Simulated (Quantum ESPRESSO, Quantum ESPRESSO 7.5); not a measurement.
# C (diamond type): gap and tunnelling decay against the lattice constant

How does squeezing or stretching C (diamond type) change its quality as a tunnel barrier?

Program: Quantum ESPRESSO 7.5. Level of theory: plane-wave DFT, PBE, GBRV ultrasoft pseudopotentials. Results are calculated unless marked as measured.

## Step 1: Set-up

The structure is cubic, space group Fd-3m (No. 227). Conventional cell: a = 3.356 Å, b = 3.356 Å, c = 3.356 Å, α = 90.00°, β = 90.00°, γ = 90.00°. Nearest to C lie 4 C at 1.45 Å.

## Step 2: SCF with pw.x, a = 3.356 Å

pwcond needs a cell whose third axis lies along the current and stands perpendicular to the other two.

Input file a0.scf.in:

```
&control
  prefix = 'a0.scf'
  outdir = './out'
  pseudo_dir = './pseudo'
  calculation = 'scf'
  tprnfor = .true.
/
&system
  ibrav = 0
  nat = 4
  ntyp = 1
  ecutwfc = 40
  ecutrho = 200
  occupations = 'fixed'
  nbnd = 12
/
&electrons
  conv_thr = 1e-09
  mixing_beta = 0.6
  electron_maxstep = 120
/
ATOMIC_SPECIES
  C   12.0110  c_pbe_v1.2.uspp.F.UPF
CELL_PARAMETERS angstrom
  2.37305035766205 0.00000000000000 0.00000000000000
  0.00000000000000 2.37305035766205 0.00000000000000
  0.00000000000000 0.00000000000000 3.35600000000000
ATOMIC_POSITIONS crystal
  C   0.000000000000 0.000000000000 0.000000000000
  C   0.500000000000 0.000000000000 0.250000000000
  C   0.500000000000 0.500000000000 0.500000000000
  C   0.000000000000 0.500000000000 0.750000000000
K_POINTS automatic
  10 10 8 0 0 0
```

Started as:

```bash
> OMP_NUM_THREADS=1 mpirun -n 4 pw.x -nk 4 -in a0.scf.in > a0.scf.out
```

What it wrote:

```text
Program PWSCF v.7.5 starts
[citation notice left out]

     Parallel version (MPI & OpenMP), running on       4 processor cores
     Number of MPI processes:                 4
     Threads/MPI process:                     1

     MPI processes distributed on     1 nodes
[...]
Current dimensions of program PWSCF are:
     Max number of different atomic species (ntypx) = 10
     Max number of k-points (npk) =  40000
     Max angular momentum in pseudopotentials (lmaxx) =  4
     Found identity + ( -0.5000 -0.5000 -0.5000) symmetry
     This is a supercell, fractional translations are disabled
     Message from routine setup:
     using ibrav=0 with symmetry is DISCOURAGED, use correct ibrav instead

     K-points division:     npool     =       4
     Subspace diagonalization in iterative solution of the eigenvalue problem:
     a serial algorithm will be used

     G-vector sticks info
     --------------------
     sticks:   dense  smooth     PW     G-vecs:    dense   smooth      PW
     Sum         325     253     89                 6097     4333     903

     Using Slab Decomposition

     bravais-lattice index     =            0
     lattice parameter (alat)  =       4.4844  a.u.
     unit-cell volume          =     127.5359 (a.u.)^3
     number of atoms/cell      =            4
     number of atomic types    =            1
     number of electrons       =        16.00
     number of Kohn-Sham states=           12
     kinetic-energy cutoff     =      40.0000  Ry
     charge density cutoff     =     200.0000  Ry
     scf convergence threshold =      1.0E-09
     mixing beta               =       0.6000
     number of iterations used =            8  plain     mixing
     Exchange-correlation= SLA  PW   PBE  PBE
                           (   1   4   3   4   0   0   0)

     celldm(1)=   4.484415  celldm(2)=   0.000000  celldm(3)=   0.000000
     celldm(4)=   0.000000  celldm(5)=   0.000000  celldm(6)=   0.000000

     crystal axes: (cart. coord. in units of alat)
               a(1) = (   1.000000   0.000000   0.000000 )
               a(2) = (   0.000000   1.000000   0.000000 )
               a(3) = (   0.000000   0.000000   1.414214 )

     reciprocal axes: (cart. coord. in units 2 pi/alat)
               b(1) = (  1.000000  0.000000  0.000000 )
               b(2) = (  0.000000  1.000000  0.000000 )
               b(3) = (  0.000000  0.000000  0.707107 )

     PseudoPot. # 1 for C  read from file:
     ./pseudo/c_pbe_v1.2.uspp.F.UPF
     Pseudo is Ultrasoft + core correction, Zval =  4.0
     Generated by new atomic code, or converted to UPF format
     Using radial grid of  721 points,  4 beta functions with:
                l(1) =   0
                l(2) =   0
                l(3) =   1
                l(4) =   1
     Q(r) pseudized with  8 coefficients,  rinner =    1.100   1.100   1.100

     atomic species   valence    mass     pseudopotential
     C                 4.00    12.01100     C ( 1.00)

      8 Sym. Ops. (no inversion) found

   Cartesian axes

     site n.     atom                  positions (alat units)
         1        C      tau(   1) = (   0.0000000   0.0000000   0.0000000  )
         2        C      tau(   2) = (   0.5000000   0.0000000   0.3535534  )
         3        C      tau(   3) = (   0.5000000   0.5000000   0.7071068  )
         4        C      tau(   4) = (   0.0000000   0.5000000   1.0606602  )

     number of k points=   105

     Number of k-points >= 100: set verbosity='high' to print them.

     Dense  grid:     6097 G-vectors     FFT dimensions: (  24,  24,  30)

     Smooth grid:     4333 G-vectors     FFT dimensions: (  20,  20,  25)

     Estimated max dynamical RAM per process >       8.38 MB

     Estimated total dynamical RAM >      29.04 MB

     Initial potential from superposition of free atoms

     starting charge      15.9998, renormalised to      16.0000
     Starting wfcs are   16 randomized atomic wfcs

     total cpu time spent up to now is        0.8 secs

     per-process dynamical memory:    11.4 Mb

     Self-consistent Calculation

     iteration #  1     ecut=    40.00 Ry     beta= 0.60
     Davidson diagonalization with overlap
     ethr =  1.00E-02,  avg # of iterations =  3.1

     total cpu time spent up to now is        1.0 secs

     total energy              =     -45.82442756 Ry
     estimated scf accuracy    <       0.33902170 Ry

     iteration #  2     ecut=    40.00 Ry     beta= 0.60
[...]
total energy              =     -45.83196160 Ry
     estimated scf accuracy    <       0.02319181 Ry

     iteration #  3     ecut=    40.00 Ry     beta= 0.60
[...]
total energy              =     -45.83456846 Ry
     estimated scf accuracy    <       0.00014784 Ry

     iteration #  4     ecut=    40.00 Ry     beta= 0.60
[...]
total energy              =     -45.83461180 Ry
     estimated scf accuracy    <       0.00000574 Ry

     iteration #  5     ecut=    40.00 Ry     beta= 0.60
[...]
total energy              =     -45.83461289 Ry
     estimated scf accuracy    <       0.00000006 Ry

     iteration #  6     ecut=    40.00 Ry     beta= 0.60
[...]
total energy              =     -45.83461291 Ry
     estimated scf accuracy    <          7.9E-09 Ry

     iteration #  7     ecut=    40.00 Ry     beta= 0.60
[...]
End of self-consistent calculation

     Number of k-points >= 100: set verbosity='high' to print the bands.

     highest occupied, lowest unoccupied level (ev):    16.8904   21.4665

!    total energy              =     -45.83461292 Ry
     estimated scf accuracy    <          4.4E-10 Ry

     The total energy is the sum of the following terms:
     one-electron contribution =      20.39292162 Ry
     hartree contribution      =       3.50840269 Ry
     xc contribution           =     -15.37463522 Ry
     ewald contribution        =     -54.36130201 Ry

     convergence has been achieved in   7 iterations

     Forces acting on atoms (cartesian axes, Ry/au):

     atom    1 type  1   force =     0.00000000    0.00000000    0.00000000
     atom    2 type  1   force =     0.00000000    0.00000000   -0.00000154
     atom    3 type  1   force =     0.00000000    0.00000000    0.00000000
     atom    4 type  1   force =     0.00000000    0.00000000    0.00000154

     Total force =     0.000002     Total SCF correction =     0.000002
     SCF correction compared to forces is large: reduce conv_thr to get better values

[...]
=------------------------------------------------------------------------------=
   JOB DONE.
=------------------------------------------------------------------------------=
```

It took 3 s on 4 MPI ranks of Intel Xeon at 2.70GHz, shared host; peak memory 0.21 GiB.

This step gave:

```
free energy                          : -623.6117 eV
valence top, on the run's zero       : 16.89 eV
conduction bottom, on the run's zero : 21.47 eV
gap by band count                    : 4.576 eV
```

[end of part 1 of 4]

[Logs are printed without paths, hosts, clocks, repeated set-up lines and the standing remarks that a program may print on its own settings, such as how far it seeks lower states.]

[Hosts, paths, dates, database ids (printed as entryN), source tags and the programs' standing remarks are cut or masked in the printed files.]

[Maps of the electrostatic potential energy from the unnamed code leave out the sawtooth potential of an applied field or a dipole correction, so their vacuum need not be flat; planar profiles and work functions include it.]
